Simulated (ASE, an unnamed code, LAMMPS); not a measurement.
# Σ7 (111) twist boundary in CsBr (84 atoms): cheaper and dearer calculations compared, part 3 of 3

One fixed geometry of Σ7 (111) twist boundary in CsBr (84 atoms) is solved on a ladder of settings. A setting counts as converged where the r.m.s. difference of forces stays under 1 % of the r.m.s. force.

unnamed code; Kohn-Sham DFT, PBE, PAW (set soft_2), plane waves.

The cell: 42 Cs and 42 Br. The host structure and its lattice constant were typed by rule, without a check against the phase diagram. Only the Γ point is sampled in the main run, in a cell whose shortest periodic width is 14 Å. The levels lack spin–orbit coupling.

So far. Step 9 (Dispersion D3(BJ)+ATM): Forces differ from the reference by 4.7 meV/Å r.m.s., 5.0 % of their size; the pressure by -0.69 GPa. Step 10 (Functional RPBE): Forces differ from the reference by 27 meV/Å r.m.s., 29 % of their size; the pressure by +1.4 GPa and the gap by +0.25 eV.

## (11) Functional PBEsol

PBEsol restores the gradient expansion of exchange for slowly varying densities and usually gives shorter bonds in solids than PBE.

This step: Kohn-Sham DFT, PBEsol, PAW (set soft_2), plane waves (unnamed code).

Input file input.yaml:

```yaml
crystal:
  lattice:
    - [16.05171, 0.0, 0.0]
    - [8.02586, 13.90119, 0.0]
    - [0.0, 0.0, 16.12598]
  atoms:
    [... the 84 atom lines of step 3 ...]
kpoints:
  mp_grid: { grid: [1, 1, 1] }
hamiltonian:
  xc: pbesol
scf:
  occupations: { method: gaussian, width: 0.025 }
output:
  forces: true
  stress: true
  populations: true
  dos:
    method: { smearing: { sigma: 0.1 } }
    de: 0.1
    projected:
      site_lists:
        Br: [Br]
        Cs: [Cs]
        lower_grain: [0, 1, 2, 3, 4, 5, 6, 7, 8, 9, 10, 11, 12, 13, 14, 15, 16, 17, 18, 19, 20, 21, 22, 23, 24, 25, 26, 27, 28, 29, 30, 31, 32, 33, 34, 35, 36, 37, 38, 39, 40, 41]
        upper_grain: [42, 43, 44, 45, 46, 47, 48, 49, 50, 51, 52, 53, 54, 55, 56, 57, 58, 59, 60, 61, 62, 63, 64, 65, 66, 67, 68, 69, 70, 71, 72, 73, 74, 75, 76, 77, 78, 79, 80, 81, 82, 83]
  eigenvalues: true
```

The run is started by

```
$ dft run input.yaml --threads 4 --pin off --max-ram 15872MiB --backend cpu --events-out ev --progress --plain --runs-dir out
```

Numbers of over 12 decimals in the logs are rounded to 6 here.

The log of the run:

```text
[...]
Crystal: 84 atoms, lattice volume = 3598.317 Å³
Basis set: ecut = 420 eV, 70169 PW (Γ), exchange–correlation on 216×216×216 points (8 copies of the dense FFT grid, shifted against one another)
Bands: 420, of which v1, the nominal top of the filled ones, is band 336 counted from 1 (335 counted from 0)
Symmetry: 2 space group operations
[...]
k-points: 1
[...]
SCF iter   1: F=—  HF=-349675.702267 eV  |F-HF|=—  |Δ(HF+E_count)|=         —  Δρ=1.51e-3  dr2=1.48e-1  ethr=1.77e-3  ⟨swp⟩=10.0  Hψ=2157  notcnv=0  defer=57
[...]
SCF iter   7: F=—  HF=-349675.707658 eV  |F-HF|=—  |Δ(HF+E_count)|=   9.01e-7  Δρ=1.13e-6  dr2=1.00e-7  ethr=1.49e-11  ⟨swp⟩=17.0  Hψ=2674  notcnv=0
SCF iter   8: F=-349675.707658 eV  HF=-349675.707658 eV  |F-HF|=1.39e-8  |Δ(HF+E_count)|=   1.77e-7  Δρ=3.45e-7  dr2=8.30e-9  ethr=1.49e-11  ⟨swp⟩=5.0  Hψ=1496  notcnv=0
SCF 1 converged in 8 iterations: F = -349675.707658 eV  dr2 = 8.30e-9
[...]
SCF converged after 8 iterations
Free energy (F): -349675.707658 eV
[...]
Internal energy: -349675.707658 eV  (E = F + TS)
E sigma→0 (E₀):  -349675.707658 eV
Fermi energy:    4.469510 eV
[...]
Σ components = -349675.707658   (vs F -349675.707658, Δ=0.00e0)
--- Forces (eV/Å), atoms counted from 1 ---
  atom   1  Cs    -0.15790131     0.07972750    -0.20096332
  atom   2  Br    -0.04612372    -0.04945889    -0.07593155
  atom   3  Cs    -0.05027504    -0.03523026     0.06559470
  atom   4  Br    -0.16738456     0.06166248     0.00526117
[...]
atom  84  Br     0.05938467     0.06426462     0.23252466
  max |Σ_I F_I| component: 3.78e-5 eV/Å
--- Stress (GPa, compression-positive) ---
       -0.707454       0.000000       0.000000
        0.000000      -0.704918       0.052892
        0.000000       0.052892       0.238467
  P = ⅓ Tr σ = -0.3913 GPa (-3.913 kbar)
--- Band table (eV) ---
[...]
--- Löwdin populations: 84 sites ---
  site symbol       q [e]
     0     Cs      8.2419
     1     Br      7.6642
     2     Cs      8.2321
[...]
83     Br      7.6646
  spilling = 0.005603 (of n_electrons = 672.000000)
```

It took 1.8 min on 4 threads of Arm Neoverse N1, shared host; peak memory 4.2 GiB.

Forces differ from the reference by 34 meV/Å r.m.s., 37 % of their size; the pressure by -1.3 GPa and the gap by -0.11 eV.

## (12) What each setting buys

Differences are against the plane-wave reference (Kohn-Sham DFT, PBE, PAW (set soft_2), plane waves), whose r.m.s. force component is 0.0933 eV/Å. Energies are set beside the reference only for runs with its functional, potentials and electron count. The program adds a Pulay correction for the finite basis to its stress, so pressure follows the cutoff otherwise than in a code without one. Times are for 4 threads of Arm Neoverse N1, shared host. The reference's time includes grids, which some other runs skip.

```tsv
run	Δ force, r.m.s. (meV/Å)	share of r.m.s. force (%)	Δ energy (meV/atom)	Δ pressure (GPa)	Δ gap (eV)	cycles	time	host memory (GiB)
reference	-	-	-	-	-	7	1.8 min	4.2
cutoff 600 eV	0.032	0.0342	-0.436	-4.0e-4	-1.0e-4	6	2.8 min	6.9
support functions high	0.047	0.0502	-0.424	-9.0e-4	-2.0e-4	20	28 min	12
functional r2SCAN (500 eV)	9.12	9.78	-	-0.502	0.600	7	4 min	9.7
cutoff 300 eV	0.245	0.263	14.0	0.0013	0.0033	7	65 s	2.8
k-mesh 2×2×2	0.609	0.653	-0.535	-0.0059	-0.0016	7	14 min	11
dispersion D3(BJ)+ATM	4.66	4.99	-	-0.687	0	7	99 s	4.2
functional RPBE	27.3	29.2	-	1.36	0.255	7	98 s	4.2
functional PBEsol	34.5	36.9	-	-1.26	-0.106	8	1.8 min	4.2
```

## (13) What the reference run shows

The comparisons rest on this run, so its electronic structure is set out here.

Neighbours are counted within 4.43 Å (Br-Cs).

Length of the force by element and coordination:

```tsv
element	coordination	atoms	mean length of the force (eV/Å)	spread	least	most
Br	all	42	0.136	0.0449	0.0568	0.239
Br	5	2	0.159	0	0.159	0.159
Br	6	8	0.132	0.0357	0.102	0.190
Br	7	24	0.148	0.0448	0.0748	0.239
Br	8	8	0.0992	0.0372	0.0568	0.155
Cs	all	42	0.167	0.0626	0.0361	0.304
Cs	5	2	0.190	0	0.190	0.190
Cs	6	8	0.209	0.0571	0.14	0.292
Cs	7	24	0.153	0.043	0.0751	0.235
Cs	8	8	0.159	0.096	0.0361	0.304
```

Löwdin charges by element and coordination (they lack the spilled electrons, 0.042 e an atom on average):

```tsv
element	coordination	atoms	mean charge (e)	spread	least	most
Br	all	42	-0.679	0.0057	-0.693	-0.670
Br	5	2	-0.693	0	-0.693	-0.693
Br	6	8	-0.683	0.0012	-0.685	-0.682
Br	7	24	-0.677	0.0038	-0.686	-0.673
Br	8	8	-0.676	0.0066	-0.687	-0.670
Cs	all	42	0.763	0.0081	0.746	0.784
Cs	5	2	0.784	0	0.784	0.784
Cs	6	8	0.767	0.003	0.763	0.771
Cs	7	24	0.761	0.0053	0.754	0.773
Cs	8	8	0.761	0.0103	0.746	0.772
```

By region:

```tsv
region	atoms	mean length of the force (eV/Å)
lower grain	42	0.151
upper grain	42	0.151
```

Density of states as counts of states in windows of 1 eV (from the Fermi level), total and the larger projections:

```tsv
from (eV)	to (eV)	total	lower grain	upper grain	Cs p	Br p	Cs s	Br s
-18	-15	0.0	0.0	0.0	0.0	0.0	0.0	0.0
-15	-14	77.2	38.5	38.5	0.6	0.1	4.3	72.1
-14	-13	6.8	3.4	3.4	0.0	0.0	0.3	6.5
-13	-10	0.0	0.0	0.0	0.0	0.0	0.0	0.0
-10	-9	112.1	56.0	56.0	108.9	1.8	0.7	0.6
-9	-8	139.9	69.9	69.9	137.0	1.7	0.7	0.5
-8	-4	0.0	0.0	0.0	0.0	0.0	0.0	0.0
-4	-3	42.8	21.1	21.1	0.7	38.9	2.5	0.1
-3	-2	183.6	90.6	90.6	3.0	174.9	3.1	0.2
-2	-1	25.6	12.6	12.6	0.2	24.9	0.1	0.0
-1	1	0.0	0.0	0.0	0.0	0.0	0.0	0.0
1	2	2.0	0.9	0.9	0.0	0.0	1.5	0.3
2	3	19.4	4.3	4.3	0.2	0.7	7.1	0.6
3	4	93.8	10.2	10.2	0.4	1.9	16.9	1.3
```

Between -23 and -18 eV lie 84 more states.

The levels nearest the highest filled one (over half full), pooled over k-points and spins:

```tsv
level less the highest filled one (eV)	occupation
-0.102	2
-0.081	2
-0.0285	2
-0.0144	2
-0.009	2
0	2
3.60	0
4.29	0
4.34	0
4.43	0
4.44	0
4.59	0
```

Planar average of the electrostatic potential energy along the normal, with the Fermi level as zero, after a running mean with a triangular window 4 Å wide at its base:

```tsv
height (Å)	potential energy (eV)
0.0	-0.74
0.4	-1.04
0.9	-1.51
1.3	-2.03
1.8	-2.44
2.2	-2.61
2.7	-2.59
3.1	-2.50
3.6	-2.44
4.2	-2.44
4.6	-2.43
5.1	-2.31
5.5	-2.04
6.0	-1.68
6.4	-1.31
6.9	-0.97
7.3	-0.73
7.8	-0.67
8.2	-0.82
8.7	-1.19
9.1	-1.69
9.6	-2.19
10.0	-2.52
10.5	-2.62
10.9	-2.56
11.3	-2.48
11.8	-2.44
12.4	-2.44
12.8	-2.41
13.3	-2.24
13.7	-1.92
14.2	-1.56
14.6	-1.19
15.1	-0.88
15.5	-0.69
16.0	-0.69
```

Electrostatic potential energy in the ca plane at fractional y = 0.855, with atoms of Br and Cs within 0.2 Å of it. With pseudopotentials it is smooth inside the atoms' cores, unlike the true potential.

Ten even steps from '0' (-50 eV) to '9' (9 eV), each cell a mean:
```
27999865555789995000599999999999999999998400
89999987667899999878999999999999999999999988
99999999999999999999999999878999998877889999
88777899999888999999999997101699987544568999
65555689996201589999999997323799987544568998
64555589995000389999999999989999998877789998
86656799999767899999999999999999999999999999
99999999999999999999998877789999998899999999
99999999999998888999986555568999720159999999
99986458999975555789986455558999500038999999
99961006999875444689998765689999975689999999
99986468999987667899999999999999999999999999
99999999999999999999999999998888899999999999
99999999999999999996224899987555579999621269
99999999888899999981000599986455468999400049
99999999877889999996435899998655689999865689
99999999988899999999999999999999999999999999
99999999999999999999999999999999999999999999
99999999999999988899999999999999999999899999
99999999999999988899999999999999999998889999
99999999999999999999999999999999999999999999
99999999999999999999999999999999899999999999
79999987777899999878999999999988788999999866
06999865555789995101699999999988888999998200
```
Columns run along c (16.1 Å; values clipped at the 3rd and 97th percentile), rows up along a (16.1 Å). Atoms in or near the plane, at fractional coordinates: Br at (0.48, 0.39), Cs at (0.07, 0.77), Br at (0.28, 0.78), Cs at (0.57, 0.61), Br at (0.78, 0.61), Br at (0.98, 0.00).

Valence density in the ca plane at fractional y = 0.855, with atoms of Br and Cs within 0.2 Å of it. It is the smooth field of the valence electrons, not physical close to the nuclei.

Values in e/Å³, 13 rows by 16 columns, each cell a mean:
```
0.5 0.1 0.6 0.8 0.2 0.2 0.8 0.5 0.0 0.0 0.0 0.1 0.0 0.0 0.2 0.7
0.1 0.1 0.1 0.1 0.2 0.1 0.1 0.0 0.1 0.6 0.6 0.1 0.2 0.6 0.2 0.1
0.8 0.8 0.2 0.4 0.8 0.6 0.0 0.0 0.1 0.7 0.7 0.1 0.4 1.0 0.4 0.1
0.5 0.6 0.1 0.2 0.7 0.3 0.0 0.0 0.1 0.1 0.1 0.0 0.1 0.1 0.0 0.0
0.0 0.1 0.1 0.0 0.1 0.3 0.1 0.1 0.7 0.8 0.2 0.3 0.8 0.5 0.0 0.0
0.1 0.8 0.9 0.1 0.4 1.1 0.5 0.1 0.6 0.7 0.2 0.3 0.8 0.4 0.0 0.0
0.1 0.4 0.4 0.1 0.1 0.4 0.2 0.1 0.1 0.1 0.1 0.2 0.1 0.1 0.2 0.1
0.1 0.0 0.0 0.1 0.1 0.0 0.3 0.8 0.6 0.1 0.7 0.9 0.3 0.3 0.9 0.7
0.0 0.0 0.1 0.3 0.2 0.0 0.2 0.7 0.4 0.1 0.4 0.6 0.1 0.1 0.6 0.3
0.0 0.1 0.1 0.1 0.0 0.0 0.1 0.0 0.0 0.1 0.1 0.0 0.0 0.0 0.1 0.0
0.0 0.1 0.2 0.1 0.0 0.1 0.1 0.0 0.0 0.2 0.2 0.1 0.0 0.1 0.1 0.0
0.1 0.0 0.1 0.1 0.0 0.0 0.1 0.0 0.0 0.1 0.1 0.1 0.1 0.0 0.0 0.1
0.6 0.1 0.6 0.8 0.2 0.2 0.7 0.5 0.0 0.0 0.1 0.3 0.2 0.0 0.3 0.8
```
Columns run along c (16.1 Å), rows up along a (16.1 Å). Atoms in or near the plane, at fractional coordinates: Br at (0.48, 0.39), Cs at (0.07, 0.77), Br at (0.28, 0.78), Cs at (0.57, 0.61), Br at (0.78, 0.61), Br at (0.98, 0.00).

Mean Löwdin charges: Br -0.68, Cs +0.76 e (they miss 0.53 % of the electrons, so they add up to more than the cell's charge). The largest share in the top eV of filled states is Br p (97 % of the projected weight), and in the lowest eV of empty states Cs s (81 % of the projected weight).

## (14) Structure statistics

These statistics describe the geometry on which the runs were made.

Density 4.12 g/cm³, 42.84 Å³ an atom.

Pair distribution functions g(r), in bins of 0.2 Å:

```tsv
r (Å)	total	Br-Br	Br-Cs	Cs-Cs
3.40	0.20	0.00	0.41	0.00
3.60	4.88	0.24	9.64	0.00
3.80	2.94	0.67	5.33	0.44
4.00	1.66	1.82	1.11	2.59
4.20	2.03	2.96	0.65	3.87
4.40	1.05	2.35	0.00	1.87
4.60	0.50	1.09	0.15	0.62
4.80	0.29	0.43	0.21	0.29
5.00	0.26	0.39	0.26	0.13
5.20	0.27	0.24	0.42	0.00
5.40	0.33	0.44	0.39	0.11
5.60	0.55	0.83	0.10	1.14
5.80	0.77	1.44	0.20	1.26
6.00	1.52	2.71	0.18	2.98
6.20	1.24	1.78	0.42	2.35
6.40	0.87	1.19	0.52	1.26
6.60	0.76	0.96	0.67	0.75
6.80	1.16	0.43	1.71	0.77
7.00	1.67	0.59	2.84	0.40
7.20	2.06	1.11	3.14	0.87
7.40	1.58	1.35	1.81	1.36
7.60	1.08	1.24	0.96	1.18
7.80	0.47	0.59	0.46	0.37
```

Bonds by pair of elements; cutoffs follow the first minimum of g(r), held within bounds set by covalent radii, and pairs that aren't listed don't count as bonded:

```tsv
pair A-B	cutoff (Å)	bonds	mean length (Å)	spread (Å)	shortest (Å)	B about A	A about B
Br-Cs	4.43	290	3.72	0.171	3.41	6.91	6.91
```

How many atoms have how many bonded neighbours:

```tsv
element	mean	5	6	7	8
Br	6.91	2	8	24	8
Cs	6.91	2	8	24	8
```

Bond angles (no mean is given where the spread exceeds 20°):

```tsv
angle	count	mean (°)	spread (°)
Cs-Br-Cs	868	-	-
Br-Cs-Br	868	-	-
```

Bond length by coordination (bonds to H left out):

```tsv
element	coordination	atoms	mean bond length (Å)
Br	5	2	3.56
Br	6	8	3.66
Br	7	24	3.71
Br	8	8	3.82
Cs	5	2	3.64
Cs	6	8	3.63
Cs	7	24	3.71
Cs	8	8	3.83
```

For some of the pairs, g(r) has its first main peak near 4.22 Å (Br-Br), 3.63 Å (Br-Cs) and 4.15 Å (Cs-Cs). Counting bonds as in the table, 57 % of Br atoms have 7 and 57 % of Cs atoms have 7 bonded neighbours. Bonds at Br atoms with 6 neighbours average 3.66 Å, against 3.82 Å at those with 8.

Local excerpt of 15 atoms (numbers count through the whole input) about Br36, which has 6 bonded neighbours where the commonest count for Br is 7; x, y, z are measured from there.

```tsv
atom	x	y	z	distance (Å)	bonds	Löwdin charge (e)	Fx	Fy	Fz (eV/Å)
Br36	0.00	0.00	0.00	0.00	6	-0.68	0.102	0.006	0.022
Cs57	3.31	1.03	0.79	3.55	7	0.77	-0.107	-0.013	0.123
Cs65	-0.15	-0.12	3.59	3.59	7	0.76	0.123	0.016	-0.089
Cs37	-0.25	-2.71	-2.37	3.61	7	0.76	0.007	0.046	0.171
Cs63	-2.54	2.15	1.46	3.63	6	0.76	0.115	0.081	-0.255
Cs47	-1.30	-3.24	1.37	3.75	7	0.76	-0.042	-0.017	-0.168
Cs39	1.04	3.11	-1.92	3.80	8	0.76	-0.295	0.011	0.075
Br22	-1.22	0.70	-3.69	3.95	7	-0.68	0.090	-0.042	-0.092
Br82	0.79	3.31	2.32	4.12	8	-0.67	-0.051	0.139	-0.047
Br68	2.23	-2.75	2.10	4.12	7	-0.68	0.051	-0.075	0.065
Br24	-3.61	-2.00	-1.11	4.28	6	-0.68	-0.095	-0.140	0.087
Br74	-3.82	-0.89	2.63	4.72	7	-0.67	-0.070	0.011	-0.025
Cs35	2.12	-0.12	-4.47	4.95	7	0.76	-0.123	0.016	-0.089
Br28	-2.28	4.27	-1.20	4.99	5	-0.69	0.075	-0.031	0.137
Cs29	-4.40	1.36	-2.19	5.10	7	0.75	0.031	0.058	0.036
```

The column of bonds counts only the pairs Br-Cs within 4.43 Å; other neighbours, such as metal atoms beside each other in a compound, aren't counted, and periodic images can show an atom twice.

## (15) Outcome

* free energy per atom: -4228.6359 eV/atom
* density: 4.125 g/cm³
* pressure: 0.8664 GPa
* r.m.s. force component: 0.0933 eV/Å
* gap (highest filled to lowest empty level): 3.6 eV
* wall time of the 9 DFT runs: 57 min

In words: Tightening the reference moves its forces by 0.034 % with a cutoff of 600 eV and 0.65 % with the k-mesh 2×2×2, within the tolerance. Of the other numerical variants, support functions high (0.050 %) and cutoff 300 eV (0.26 %) stay within 1 % of the reference. Among the changes of functional, dispersion, potentials or spin set against this reference, functional PBEsol moves the forces most, by 34 meV/Å r.m.s. (37 %). At 84 atoms the run with support functions high takes roughly 16 times the time of plane waves (whose run also made extra analyses, so the like-for-like ratio is larger), in 20 SCF cycles against 7. Differences between support functions and plane waves include what basis error the plane-wave run still has.

The highest filled and lowest empty levels differ by 3.60 eV (at Γ alone); a semilocal functional tends to put such gaps too low. Counting bonds as in the table, 57 % of Br atoms have 7 and 57 % of Cs atoms have 7 bonded neighbours.

[Logs are printed without paths, hosts, clocks, repeated set-up lines and the standing remarks that a program may print on its own settings, such as how far it seeks lower states.]

[Hosts, paths, dates, database ids (printed as entryN), source tags and the programs' standing remarks are cut or masked in the printed files.]
